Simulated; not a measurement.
## The (110) face of bcc Mo (6-atom slab): surface electronic structure

Wanted: the bands by layer, the work function or ionisation potential, and valence spectra of the (110) face of bcc Mo (6-atom slab).

Main program and level: unnamed code; DFT, PBEsol, plane-wave PAW, scalar-relativistic; PAW set soft_1.

## Step 1: The starting structure

The cell holds 6 atoms: 6 Mo. Cell: a = 3.147 Å, b = 2.725 Å, c = 25.126 Å, α = 90.0°, β = 90.0°, γ = 54.7°. It derives from Mo. How the cell was made: stoichiometric; both faces alike; layers: 6. Regions: L1, 1 atom (1 Mo); L2, 1 atom (1 Mo); L3, 1 atom (1 Mo); mid, 1 atom (1 Mo); rest, 2 atoms (2 Mo). Vacuum lies along c.

## Step 2: Relaxing the atoms

The cut or typed positions aren't at rest, and spectra shift with geometry, so the relaxation comes first. 2 atoms are held to stand for the bulk.

File input.yaml:

```yaml
crystal:
  lattice:
    - [3.147, 0.0, 0.0]
    - [1.5735, 2.2252650404, 0.0]
    - [0.0, 0.0, 25.126325202]
  atoms:
    - { symbol: Mo, position: [0.0, 0.0, 0.721407729] }
    - { symbol: Mo, position: [0.5, 0.0, 0.632844637] }
    - { symbol: Mo, position: [0.0, 0.0, 0.544281546] }
    - { symbol: Mo, position: [0.5, 0.0, 0.455718454] }
    - { symbol: Mo, position: [0.0, 0.0, 0.367155363] }
    - { symbol: Mo, position: [0.5, 0.0, 0.278592271] }
kpoints:
  mp_grid: { grid: [14, 14, 1] }
scf:
  occupations: { method: fermi_dirac, width: 0.05 }
  n_extra_bands: 8
hamiltonian:
  xc: pbesol
  pseudopotentials: { kind: paw, paw: { folder: soft_1 }, xc_functional: pbe }
output:
  forces: true
  write_potential: true
  volumetric_format: []
relax:
  f_tol: 0.03
  max_steps: 45
  constraints: [{ sites: [2, 3] }]
```

Command:

```sh
$ dft run input.yaml --threads 4 --pin off --max-ram 11264MiB --backend cpu --events-out ev --progress --plain --runs-dir out
```

Numbers of over 12 decimals in the logs are rounded to 6 here.

The program printed:

```text
scf.n_extra_bands = 8 over 42 filled bands (N_el = 84.0): the run solves 50 bands
Engine: dft, x86_64-unknown-linux-gnu
Pseudopotentials: kind: paw
Pseudopotential: Mo, paw, valence charge 14, recommended cutoff 420 eV (normal), soft_1/Mo.paw
Functional definition: PBEsol
  exchange = pbesol_x
  correlation = pbesol_c
Crystal: 6 atoms, lattice volume = 175.957 Å³
Basis set: ecut = 420 eV, 3497 PW (Γ), exchange–correlation on 48×40×360 points (8 copies of the dense FFT grid, shifted against one another)
Bands: 50, of which v1, the nominal top of the filled ones, is band 42 counted from 1 (41 counted from 0)
Symmetry: 8 space group operations
Space group: Cmme (ITA 67), of the structure as read, at distance tolerance 5.6e-5 Å
k-points: 57 of 196
Non-local potential: Mo, projectors of the file, l = 0: 3, l = 1: 2, l = 2: 2, l = 3: 1
PAW form: soft (Blöchl's): semilocal exchange-correlation on the pseudo side does not see the compensation charge
PAW frozen core: Mo, regenerated for the run's functional, and the local potential with it (the file was generated under x = pbe(κ = 0.804, μ = 0.219515), c = pbe(β = 0.066725))
PAW one-centre angular grid: Mo, 590 points (default); XC on 64 Gauss nodes
Initial density: superposition of atomic densities (neutral atoms: chi_scale 0, normalization atom)
Initial wavefunctions: pseudopotential atomic-orbital guess
Functional: x = pbesol(κ = 0.804, μ = 0.123457), c = pbesol(β = 0.046)
SCF iter   1: F=—  HF=-29387.235031 eV  |F-HF|=—  |Δ(HF+E_count)|=         —  Δρ=8.06e-2  dr2=3.61e1  ethr=3.10e-3  ⟨swp⟩=9.2  Hψ=13669  notcnv=0
preconditioner: auto → LDOS  [metal: Δε(μ)=0.004 eV  Ē_g=4.499 eV  σ=0.050 eV  W_gap=0.02  n_scr=18 (ndim 8)  ℏωp=16.8 eV  f_vac=0.405  D(μ)=5.68/eV (n_scr^D=18)  β→1.0]
SCF iter   2: F=—  HF=-29383.894188 eV  |F-HF|=—  |Δ(HF+E_count)|=    3.34e0  Δρ=5.16e-2  dr2=1.25e1  ethr=3.10e-3  ⟨swp⟩=4.2  Hψ=7797  notcnv=0  defer=28
SCF iter   3: F=—  HF=-29382.207787 eV  |F-HF|=—  |Δ(HF+E_count)|=    1.69e0  Δρ=8.28e-3  dr2=2.40e-1  ethr=3.10e-3  ⟨swp⟩=3.1  Hψ=6414  notcnv=0  defer=23
SCF iter   4: F=—  HF=-29382.150186 eV  |F-HF|=—  |Δ(HF+E_count)|=   5.76e-2  Δρ=2.51e-3  dr2=2.10e-2  ethr=2.86e-4  ⟨swp⟩=3.4  Hψ=6258  notcnv=0  defer=22
SCF iter   5: F=—  HF=-29382.146934 eV  |F-HF|=—  |Δ(HF+E_count)|=   3.25e-3  Δρ=9.02e-4  dr2=4.33e-3  ethr=2.50e-5  ⟨swp⟩=2.6  Hψ=5473  notcnv=0  defer=22
SCF iter   6: F=—  HF=-29382.146743 eV  |F-HF|=—  |Δ(HF+E_count)|=   1.92e-4  Δρ=3.02e-4  dr2=4.48e-4  ethr=5.16e-6  ⟨swp⟩=2.3  Hψ=4121  notcnv=0  defer=22
SCF iter   7: F=—  HF=-29382.146738 eV  |F-HF|=—  |Δ(HF+E_count)|=   4.26e-6  Δρ=1.07e-4  dr2=1.31e-4  ethr=5.34e-7  ⟨swp⟩=2.7  Hψ=4634  notcnv=0  defer=22
SCF iter   8: F=—  HF=-29382.146745 eV  |F-HF|=—  |Δ(HF+E_count)|=   6.91e-6  Δρ=7.22e-5  dr2=3.74e-5  ethr=1.56e-7  ⟨swp⟩=2.1  Hψ=3857  notcnv=0  defer=22
SCF iter   9: F=-29382.146742 eV  HF=-29382.146742 eV  |F-HF|=1.11e-7  |Δ(HF+E_count)|=   2.95e-6  Δρ=1.45e-5  dr2=1.14e-6  ethr=2.68e-8  ⟨swp⟩=14.2  Hψ=28057  notcnv=0
SCF 1 converged in 9 iterations: F = -29382.146742 eV  dr2 = 1.14e-6
  Residual-converged pass: ⟨swp⟩=1.0  Hψ=3078  notcnv=0  max |occ|·‖R‖ = 7.1e-9 eV (tolerance 1.0e-8 eV)  dr2=1.14e-6  dr2_onsite=5.42e-9  max |Δocc| = 5.2e-10
  greatest PAW one-centre occupation: 0.999 electrons in one spin orbital (limit 2), on the Mo atom at site 3 (counted from 0), in its partial waves of l = 0
relax step   1: F+E_penalty+E_count = -29382.14674230 eV  Δ(F+E_penalty+E_count) = +0.000e0 eV  max|allowed force component| = 8.472e-1 eV/Å  Δτ_max = 0.0000 Å  (9 SCF iters, dr2 threshold 2.25e-5 eV, accepted)
Initial density: handed on by an earlier stage of this run
Initial wavefunctions: those handed on with the density
iter 1 solved again at ethr=2.10e-3 eV; its pass at ethr=3.10e-3 eV (dr2=1.77e0 eV) is discarded
SCF iter   1: F=—  HF=-29382.346756 eV  |F-HF|=—  |Δ(HF+E_count)|=         —  Δρ=1.78e-2  dr2=1.74e0  ethr=2.10e-3  ⟨swp⟩=1.1  Hψ=10782  notcnv=0  defer=4
preconditioner: auto → LDOS  [metal: Δε(μ)=0.017 eV  Ē_g=4.146 eV  σ=0.050 eV  W_gap=0.08  n_scr=18 (ndim 8)  ℏωp=16.8 eV  f_vac=0.424  D(μ)=4.86/eV (n_scr^D=16)  β→1.0]
SCF iter   2: F=—  HF=-29382.263386 eV  |F-HF|=—  |Δ(HF+E_count)|=   8.34e-2  Δρ=7.78e-3  dr2=3.56e-1  ethr=2.07e-3  ⟨swp⟩=2.7  Hψ=4998  notcnv=0  defer=6
SCF iter   3: F=—  HF=-29382.224358 eV  |F-HF|=—  |Δ(HF+E_count)|=   3.90e-2  Δρ=3.05e-3  dr2=5.21e-2  ethr=4.23e-4  ⟨swp⟩=3.5  Hψ=6321  notcnv=0  defer=33
SCF iter   4: F=—  HF=-29382.213359 eV  |F-HF|=—  |Δ(HF+E_count)|=   1.10e-2  Δρ=7.06e-4  dr2=2.26e-3  ethr=6.20e-5  ⟨swp⟩=2.6  Hψ=4805  notcnv=0  defer=36
SCF iter   5: F=—  HF=-29382.213438 eV  |F-HF|=—  |Δ(HF+E_count)|=   7.87e-5  Δρ=2.15e-4  dr2=1.41e-4  ethr=2.69e-6  ⟨swp⟩=2.5  Hψ=4448  notcnv=0  defer=36
SCF iter   6: F=-29382.213476 eV  HF=-29382.213479 eV  |F-HF|=3.33e-6  |Δ(HF+E_count)|=   4.17e-5  Δρ=6.69e-5  dr2=1.16e-5  ethr=5.34e-8  ⟨swp⟩=12.5  Hψ=30032  notcnv=0
SCF 2 converged in 6 iterations: F = -29382.213476 eV  dr2 = 1.16e-5
  greatest PAW one-centre occupation: 0.999 electrons in one spin orbital (limit 2), on the Mo atom at site 4 (counted from 0), in its partial waves of l = 0
relax step   2: F+E_penalty+E_count = -29382.21347614 eV  Δ(F+E_penalty+E_count) = -6.673e-2 eV  max|allowed force component| = 7.580e-1 eV/Å  Δτ_max = 0.1994 Å  (6 SCF iters, dr2 threshold 4.49e-5 eV, accepted)
SCF iter   1: F=—  HF=-29382.275831 eV  |F-HF|=—  |Δ(HF+E_count)|=         —  Δρ=4.93e-3  dr2=1.42e-1  ethr=1.28e-3  ⟨swp⟩=3.5  Hψ=5298  notcnv=0  defer=37
preconditioner: auto → LDOS  [metal: Δε(μ)=0.020 eV  Ē_g=4.089 eV  σ=0.050 eV  W_gap=0.10  n_scr=18 (ndim 8)  ℏωp=16.8 eV  f_vac=0.428  D(μ)=5.02/eV (n_scr^D=18)  β→1.0]
SCF iter   2: F=—  HF=-29382.269649 eV  |F-HF|=—  |Δ(HF+E_count)|=   6.18e-3  Δρ=2.26e-3  dr2=2.84e-2  ethr=1.69e-4  ⟨swp⟩=2.9  Hψ=4903  notcnv=0  defer=34
SCF iter   3: F=—  HF=-29382.266423 eV  |F-HF|=—  |Δ(HF+E_count)|=   3.23e-3  Δρ=1.08e-3  dr2=6.67e-3  ethr=3.39e-5  ⟨swp⟩=3.5  Hψ=6022  notcnv=0  defer=34
SCF iter   4: F=—  HF=-29382.264915 eV  |F-HF|=—  |Δ(HF+E_count)|=   1.51e-3  Δρ=2.45e-4  dr2=2.87e-4  ethr=7.95e-6  ⟨swp⟩=2.6  Hψ=4519  notcnv=0  defer=33
SCF iter   5: F=-29382.264899 eV  HF=-29382.264902 eV  |F-HF|=3.51e-6  |Δ(HF+E_count)|=   1.27e-5  Δρ=5.82e-5  dr2=1.08e-5  ethr=4.28e-8  ⟨swp⟩=13.2  Hψ=30090  notcnv=0
SCF 3 converged in 5 iterations: F = -29382.264899 eV  dr2 = 1.08e-5
relax step   3: F+E_penalty+E_count = -29382.26489857 eV  Δ(F+E_penalty+E_count) = -5.142e-2 eV  max|allowed force component| = 9.155e-2 eV/Å  Δτ_max = 0.0362 Å  (5 SCF iters, dr2 threshold 3.59e-5 eV, accepted)
SCF iter   1: F=—  HF=-29382.273812 eV  |F-HF|=—  |Δ(HF+E_count)|=         —  Δρ=5.10e-3  dr2=2.43e-1  ethr=1.60e-3  ⟨swp⟩=3.3  Hψ=4983  notcnv=0  defer=35
preconditioner: auto → LDOS  [metal: Δε(μ)=0.006 eV  Ē_g=4.059 eV  σ=0.050 eV  W_gap=0.03  n_scr=18 (ndim 8)  ℏωp=16.8 eV  f_vac=0.417  D(μ)=4.93/eV (n_scr^D=18)  β→1.0]
SCF iter   2: F=—  HF=-29382.266163 eV  |F-HF|=—  |Δ(HF+E_count)|=   7.65e-3  Δρ=1.63e-3  dr2=1.15e-2  ethr=2.90e-4  ⟨swp⟩=2.2  Hψ=3704  notcnv=0  defer=34
SCF iter   3: F=—  HF=-29382.264449 eV  |F-HF|=—  |Δ(HF+E_count)|=   1.71e-3  Δρ=6.80e-4  dr2=1.62e-3  ethr=1.37e-5  ⟨swp⟩=3.2  Hψ=5652  notcnv=0  defer=34
SCF iter   4: F=—  HF=-29382.264187 eV  |F-HF|=—  |Δ(HF+E_count)|=   2.62e-4  Δρ=7.76e-5  dr2=1.31e-5  ethr=1.93e-6  ⟨swp⟩=2.7  Hψ=4880  notcnv=0  defer=34
SCF iter   5: F=—  HF=-29382.264287 eV  |F-HF|=—  |Δ(HF+E_count)|=   9.96e-5  Δρ=3.72e-5  dr2=6.26e-6  ethr=1.56e-8  ⟨swp⟩=2.8  Hψ=5714  notcnv=0  defer=34
SCF iter   6: F=—  HF=-29382.264286 eV  |F-HF|=—  |Δ(HF+E_count)|=   5.39e-7  Δρ=1.15e-5  dr2=5.44e-7  ethr=7.45e-9  ⟨swp⟩=2.6  Hψ=5000  notcnv=0  defer=34
SCF iter   7: F=-29382.264286 eV  HF=-29382.264287 eV  |F-HF|=3.09e-8  |Δ(HF+E_count)|=   2.77e-7  Δρ=3.86e-6  dr2=9.50e-8  ethr=1.19e-10  ⟨swp⟩=12.3  Hψ=23189  notcnv=0
SCF 4 converged in 7 iterations: F = -29382.264286 eV  dr2 = 9.50e-8
relax step   4: F+E_penalty+E_count = -29382.26428647 eV  Δ(F+E_penalty+E_count) = +6.121e-4 eV  max|allowed force component| = 1.398e-1 eV/Å  Δτ_max = 0.0379 Å  (7 SCF iters, rejected (line search))
SCF iter   1: F=—  HF=-29382.269931 eV  |F-HF|=—  |Δ(HF+E_count)|=         —  Δρ=3.02e-3  dr2=9.62e-2  ethr=9.66e-4  ⟨swp⟩=2.2  Hψ=4281  notcnv=0  defer=33
preconditioner: auto → LDOS  [metal: Δε(μ)=0.014 eV  Ē_g=4.074 eV  σ=0.050 eV  W_gap=0.07  n_scr=18 (ndim 8)  ℏωp=16.8 eV  f_vac=0.419  D(μ)=5.13/eV (n_scr^D=18)  β→1.0]
SCF iter   2: F=—  HF=-29382.267407 eV  |F-HF|=—  |Δ(HF+E_count)|=   2.52e-3  Δρ=8.94e-4  dr2=3.01e-3  ethr=1.15e-4  ⟨swp⟩=1.8  Hψ=3473  notcnv=0  defer=32
SCF iter   3: F=—  HF=-29382.266926 eV  |F-HF|=—  |Δ(HF+E_count)|=   4.81e-4  Δρ=4.69e-4  dr2=9.29e-4  ethr=3.58e-6  ⟨swp⟩=3.0  Hψ=5662  notcnv=0  defer=32
SCF iter   4: F=—  HF=-29382.266757 eV  |F-HF|=—  |Δ(HF+E_count)|=   1.68e-4  Δρ=6.73e-5  dr2=1.19e-5  ethr=1.11e-6  ⟨swp⟩=2.2  Hψ=4275  notcnv=0  defer=32
SCF iter   5: F=—  HF=-29382.266859 eV  |F-HF|=—  |Δ(HF+E_count)|=   1.02e-4  Δρ=2.15e-5  dr2=1.47e-6  ethr=1.42e-8  ⟨swp⟩=2.9  Hψ=5858  notcnv=0  defer=32
SCF iter   6: F=—  HF=-29382.266860 eV  |F-HF|=—  |Δ(HF+E_count)|=   4.35e-7  Δρ=7.90e-6  dr2=3.57e-7  ethr=1.75e-9  ⟨swp⟩=2.2  Hψ=4179  notcnv=0  defer=32
SCF iter   7: F=-29382.266860 eV  HF=-29382.266860 eV  |F-HF|=2.11e-8  |Δ(HF+E_count)|=   9.69e-8  Δρ=2.74e-6  dr2=5.02e-8  ethr=1.19e-10  ⟨swp⟩=12.0  Hψ=22520  notcnv=0
SCF 5 converged in 7 iterations: F = -29382.266860 eV  dr2 = 5.02e-8
relax step   5: F+E_penalty+E_count = -29382.26685962 eV  Δ(F+E_penalty+E_count) = -1.961e-3 eV  max|allowed force component| = 1.171e-2 eV/Å  Δτ_max = 0.0190 Å  (7 SCF iters, accepted)
NSCF: frozen V_eff on 57 k-points
the band table was solved once a step of the walk had ended and its energy, with any forces and stress, was formed, with the checks that follow a solve (13330 applications of the Hamiltonian). They found nothing against the state; the energy, forces and stress were not computed again (output.eigenvalues in the input reference)
WARN: The output density's exchange-correlation potential varies sharply where the density is thin. Do not read a vacuum level from v_tot or v_xc, or from such a field of the output density. On a cell that repeats whose density bears no net charge and no dipole along the vacuum's axis use v_es (v_loc + v_h of the components); under efield.dipole_correction with no amplitude use v_es + v_field, which holds any externa [...]
SCF converged after 7 iterations
Free energy (F): -29382.266860 eV
Harris-Foulkes:  -29382.266860 eV  (|F-HF|=2.11e-8)
Internal energy: -29382.225121 eV  (E = F + TS)
E sigma→0 (E₀):  -29382.245990 eV
Entropy (-TS):   -0.041739 eV (-6.957 meV/atom)
Fermi energy:    9.079601 eV
--- Per-component energies (eV) ---
  E_band       = -1331.472928
  E_kinetic    = 2532.997844
  E_local      = -93795.888315  (includes V_loc(G=0)·N_el)
  E_nonlocal   = 902.604989
  E_hartree    = 45654.039014
  E_xc         = -1049.336761
  E_vxc        = -1312.709621  (∫ρ·V_xc dr)
  E_paw        = -18926.473034  (= ΣΔE_a)
  E_vpaw       = -966.612180  (= ΣTr[D̂ρ^β])
  E_aug_tail   = 0.000273  (compensation charges beyond the density's cutoff)
  E_ewald      = 35298.575071
  E_core_change = 1.255800  (= ΣΔE_core)
  E_smearing   = -0.041739  (= −TS)
  E_closure    = 0.000000  (closes the sum)
  Σ components = -29382.266860   (vs F -29382.266860, Δ=0.00e0)
--- Forces (eV/Å), atoms counted from 1 ---
  atom   1  Mo     0.00000000     0.00000000     0.01171368
  atom   2  Mo     0.00000000     0.00000000     0.00036954
  atom   3  Mo     0.00000000     0.00000000    -0.11620842
  atom   4  Mo     0.00000000     0.00000000     0.11620842
  atom   5  Mo     0.00000000     0.00000000    -0.00036954
  atom   6  Mo     0.00000000     0.00000000    -0.01171368
  max |Σ_I F_I| component: 5.20e-18 eV/Å
--- Band table (eV; the first three rows and the last of 57) ---
  k-point 0: bands = [... 38 lower, 7.7395, 7.8218, 7.8532, 8.2775, 8.6175, 9.5166, 9.8485, 10.1716, ... 4 higher]
  k-point 1: bands = [... 38 lower, 7.8140, 7.8435, 7.8866, 8.2022, 8.2298, 9.1197, 9.3419, 9.4369, ... 4 higher]
  k-point 2: bands = [... 38 lower, 7.6846, 7.8335, 8.0869, 8.1737, 8.2513, 8.3285, 8.5269, 8.8752, ... 4 higher]
  k-point 56: bands = [... 38 lower, 7.5486, 7.7169, 8.0533, 8.1859, 8.4634, 9.0277, 9.8666, 10.1960, ... 4 higher]
--- Relaxed structure (5 steps of the walk, 4 accepted, 0 SCFs on fresh bases) ---
  F+E_penalty+E_count = -29382.26685962 eV   max|allowed force component| = 1.171e-2 eV/Å
  atoms:
    - { symbol: Mo, position: [0, 0.0, 0.715580] }
    - { symbol: Mo, position: [0.5, 0.0, 0.632372] }
    - { symbol: Mo, position: [0.0, 0.0, 0.544281546] }
    - { symbol: Mo, position: [0.5, 0.0, 0.455718454] }
    - { symbol: Mo, position: [0, 0.0, 0.367628] }
    - { symbol: Mo, position: [0.5, 0.0, 0.284420] }
```

It took 31 s on 4 threads of Intel Xeon at 2.60GHz (Ice Lake), shared host; peak memory 0.82 GiB.

Step by step:

| step | energy less that of the first step (eV) | largest force component (eV/Å) |
| --- | --- | --- |
| 1 | 0.0000 | 0.8472 |
| 2 | -0.0667 | 0.7580 |
| 3 | -0.1182 | 0.0916 |
| 4 | -0.1175 | 0.1398 |
| 5 | -0.1201 | 0.0117 |

Relaxation step 4 was tried and not accepted.

The run keeps the 8 symmetry operations that it works with, so distortions that break them were not tested.

The atoms that moved most (Å):

| atom | dx | dy | dz | length |
| --- | --- | --- | --- | --- |
| Mo1 | 0.000 | 0.000 | -0.146 | 0.146 |
| Mo6 | 0.000 | 0.000 | 0.146 | 0.146 |
| Mo2 | 0.000 | 0.000 | -0.012 | 0.012 |
| Mo5 | 0.000 | 0.000 | 0.012 | 0.012 |

The relaxed structure:

```cif
data_structure
_symmetry_space_group_name_H-M 'P 1'
_symmetry_Int_Tables_number 1
_cell_length_a 3.1470
_cell_length_b 2.7254
_cell_length_c 25.1263
_cell_angle_alpha 90.000
_cell_angle_beta 90.000
_cell_angle_gamma 54.736
_cell_volume 175.96
loop_
_atom_site_label
_atom_site_type_symbol
_atom_site_fract_x
_atom_site_fract_y
_atom_site_fract_z
_atom_site_occupancy
Mo1 Mo 0.00000 0.00000 0.71558 1
Mo2 Mo 0.50000 0.00000 0.63237 1
Mo3 Mo 0.00000 0.00000 0.54428 1
Mo4 Mo 0.50000 0.00000 0.45572 1
Mo5 Mo 0.00000 0.00000 0.36763 1
Mo6 Mo 0.50000 0.00000 0.28442 1
```

This step gave:

* free energy: -29382.2669 eV
* energy at zero smearing: -29382.2460 eV
* smearing term TS: 0.04174 eV
* Fermi energy: 9.080 eV
* symmetry operations: 8
* work function, upper face: 4.622 eV
* work function, lower face: 4.622 eV

The relaxation ends 20 meV an atom lower, with a largest force component of 0.012 eV/Å on the free atoms.

## Step 3: Layer-resolved bands, DOS and potential

This is the main run. States are solved along the surface zone's path and weighed by where they lie along the normal, since photoemission sees the top layers.

File input.yaml:

```yaml
crystal:
  lattice:
    - [3.147, 0.0, 0.0]
    - [1.5735, 2.2252650404, 0.0]
    - [0.0, 0.0, 25.126325202]
  atoms:
    - { symbol: Mo, position: [0.0, 0.0, 0.715579795] }
    - { symbol: Mo, position: [0.5, 0.0, 0.6323717354] }
    - { symbol: Mo, position: [0.0, 0.0, 0.544281546] }
    - { symbol: Mo, position: [0.5, 0.0, 0.455718454] }
    - { symbol: Mo, position: [0.0, 0.0, 0.3676282646] }
    - { symbol: Mo, position: [0.5, 0.0, 0.284420205] }
kpoints:
  mp_grid: { grid: [16, 16, 1] }
scf:
  occupations: { method: fermi_dirac, width: 0.05 }
  n_extra_bands: 8
hamiltonian:
  xc: pbesol
  pseudopotentials: { kind: paw, paw: { folder: soft_1 }, xc_functional: pbe }
output:
  forces: true
  write_potential: true
  volumetric_format: []
  dos:
    projected: true
    de: 0.05
    e_range: [-30, 12]
    method: { smearing: { sigma: 0.15, scheme: gaussian } }
  eigenstates:
    kpoints:
      - [0.5, 0.0, 0.0]
      - [0.45, 0.0, 0.0]
      - [0.4, 0.0, 0.0]
      - [0.35, 0.0, 0.0]
      - [0.3, 0.0, 0.0]
      - [0.25, 0.0, 0.0]
      # [... 30 more points ...]
      - [0.44444444, -0.44444444, 0.0]
      - [0.47222222, -0.47222222, 0.0]
    e_range: [-8.0, 4.0]
    unfold:
      supercell_matrix: [[1, 0, 0], [0, 1, 0], [0, 0, 1]]
      layers:
        axis: 3
        edges: [0.125225, 0.411673, 0.411773, 0.588226, 0.588326, 0.874775]
```

The program printed:

```text
[...]
Crystal: 6 atoms, lattice volume = 175.957 Å³
Basis set: ecut = 420 eV, 3497 PW (Γ), exchange–correlation on 48×40×360 points (8 copies of the dense FFT grid, shifted against one another)
Bands: 50, of which v1, the nominal top of the filled ones, is band 42 counted from 1 (41 counted from 0)
Symmetry: 8 space group operations
[...]
k-points: 73 of 256
[...]
SCF iter   1: F=—  HF=-29387.310505 eV  |F-HF|=—  |Δ(HF+E_count)|=         —  Δρ=7.92e-2  dr2=3.16e1  ethr=3.10e-3  ⟨swp⟩=9.4  Hψ=17854  notcnv=0
[...]
SCF iter  10: F=-29382.294455 eV  HF=-29382.294455 eV  |F-HF|=1.97e-8  |Δ(HF+E_count)|=   6.78e-8  Δρ=3.32e-6  dr2=2.17e-8  ethr=1.19e-10  ⟨swp⟩=17.6  Hψ=33344  notcnv=0
SCF 1 converged in 10 iterations: F = -29382.294455 eV  dr2 = 2.17e-8
[...]
NSCF: frozen V_eff on 38 k-points
[...]
SCF converged after 10 iterations
Free energy (F): -29382.294455 eV
[...]
Internal energy: -29382.255550 eV  (E = F + TS)
E sigma→0 (E₀):  -29382.275002 eV
Entropy (-TS):   -0.038904 eV (-6.484 meV/atom)
Fermi energy:    9.074359 eV
[...]
--- Forces (eV/Å), atoms counted from 1 ---
  atom   1  Mo     0.00000000     0.00000000     0.04204843
  atom   2  Mo     0.00000000     0.00000000    -0.04073210
  atom   3  Mo     0.00000000     0.00000000    -0.10180129
  atom   4  Mo     0.00000000     0.00000000     0.10180129
  atom   5  Mo     0.00000000     0.00000000     0.04073210
  atom   6  Mo     0.00000000     0.00000000    -0.04204843
  max |Σ_I F_I| component: 1.39e-17 eV/Å
--- Band table (eV; the first three rows and the last of 73) ---
  k-point 0: bands = [... 38 lower, 7.7346, 7.8059, 7.8328, 8.2641, 8.6066, 9.5011, 9.8367, 10.1656, ... 4 higher]
  k-point 1: bands = [... 38 lower, 7.7991, 7.8288, 7.8312, 8.2044, 8.3070, 9.2342, 9.4395, 9.5009, ... 4 higher]
  k-point 2: bands = [... 38 lower, 7.7525, 7.8023, 8.0926, 8.1236, 8.3400, 8.3461, 8.3913, 9.0511, ... 4 higher]
  k-point 72: bands = [... 38 lower, 7.6204, 7.7061, 8.0262, 8.0518, 8.1126, 8.9747, 9.8421, 10.0255, ... 4 higher]
```

Wall time 14 s (4 threads); peak memory 0.86 GiB; 56 s of CPU time.

This step gave:

- free energy: -29382.2945 eV
- energy at zero smearing: -29382.2750 eV
- smearing term TS: 0.03890 eV
- Fermi energy: 9.074 eV
- zero of energy: Fermi level
- share of occupied states in no projected shell: 0.0128 of the occupied states in the window
- DOS at the Fermi level: 4.688 states/eV/cell
- work function, upper face: 4.647 eV
- work function, lower face: 4.647 eV

A(k,E), total over k along the path and E. Zero: Fermi level.

Values in eV⁻¹, 12 rows by 16 columns, each cell a mean:
```
2.1 1.3 2.8 1.7 4.9 3.4 1.3 2.1 1.4 2.4 2.3 3.8 1.5 2.9 3.0 2.1
1.4 2.2 3.3 3.8 5.6 2.2 1.3 1.8 2.2 3.6 4.1 2.2 2.1 2.2 2.6 1.6
2.3 4.0 4.8 7.7 5.9 1.9 1.7 2.3 4.5 5.8 7.2 5.4 4.1 2.4 3.2 2.5
1.1 4.0 4.7 2.5 5.0 2.0 1.0 1.8 4.7 3.8 2.9 5.7 3.6 3.2 4.0 1.1
4.3 4.8 2.6 2.1 2.5 3.0 2.7 4.4 4.4 2.2 2.3 4.0 4.9 4.0 4.0 4.3
3.9 2.2 2.2 2.1 1.6 3.2 2.7 3.5 2.0 2.3 1.9 2.2 4.0 5.4 5.3 4.3
2.9 3.5 1.7 0.6 2.7 4.2 3.2 3.0 3.6 1.0 0.7 3.3 5.7 5.5 4.4 2.8
3.3 2.9 3.0 2.4 2.7 4.1 4.0 3.5 2.5 3.0 2.7 2.2 1.5 1.2 1.3 3.4
2.1 1.5 1.8 2.9 1.5 1.2 3.6 1.8 1.6 2.2 2.6 1.3 0.3 0.2 0.2 1.7
0.3 0.3 1.4 1.3 0.8 0.2 0.4 0.2 0.6 1.4 1.3 0.7 0.1 0.1 0.1 0.2
0.1 0.1 0.9 1.4 0.3 0.1 0.1 0.1 0.2 1.2 1.3 0.2 0.1 0.1 0.1 0.1
0.1 0.1 0.2 0.5 0.1 0.1 0.1 0.1 0.1 0.3 0.4 0.1 0.1 0.1 0.1 0.1
```
Columns: k along the path (Å⁻¹) from 0 to 6.20 (not evenly spaced); rows upwards: E (eV) from -7.7 to 0.144.

(Continued in part 2 of 3.)

[Logs are printed without paths, hosts, clocks, repeated set-up lines and the standing remarks that a program may print on its own settings, such as how far it seeks lower states.]

[Hosts, paths, dates, database ids (printed as entryN), source tags and the programs' standing remarks are cut or masked in the printed files.]

[Maps of the electrostatic potential energy from the program leave out the sawtooth potential of an applied field or a dipole correction, so their vacuum need not be flat; work functions include it.]
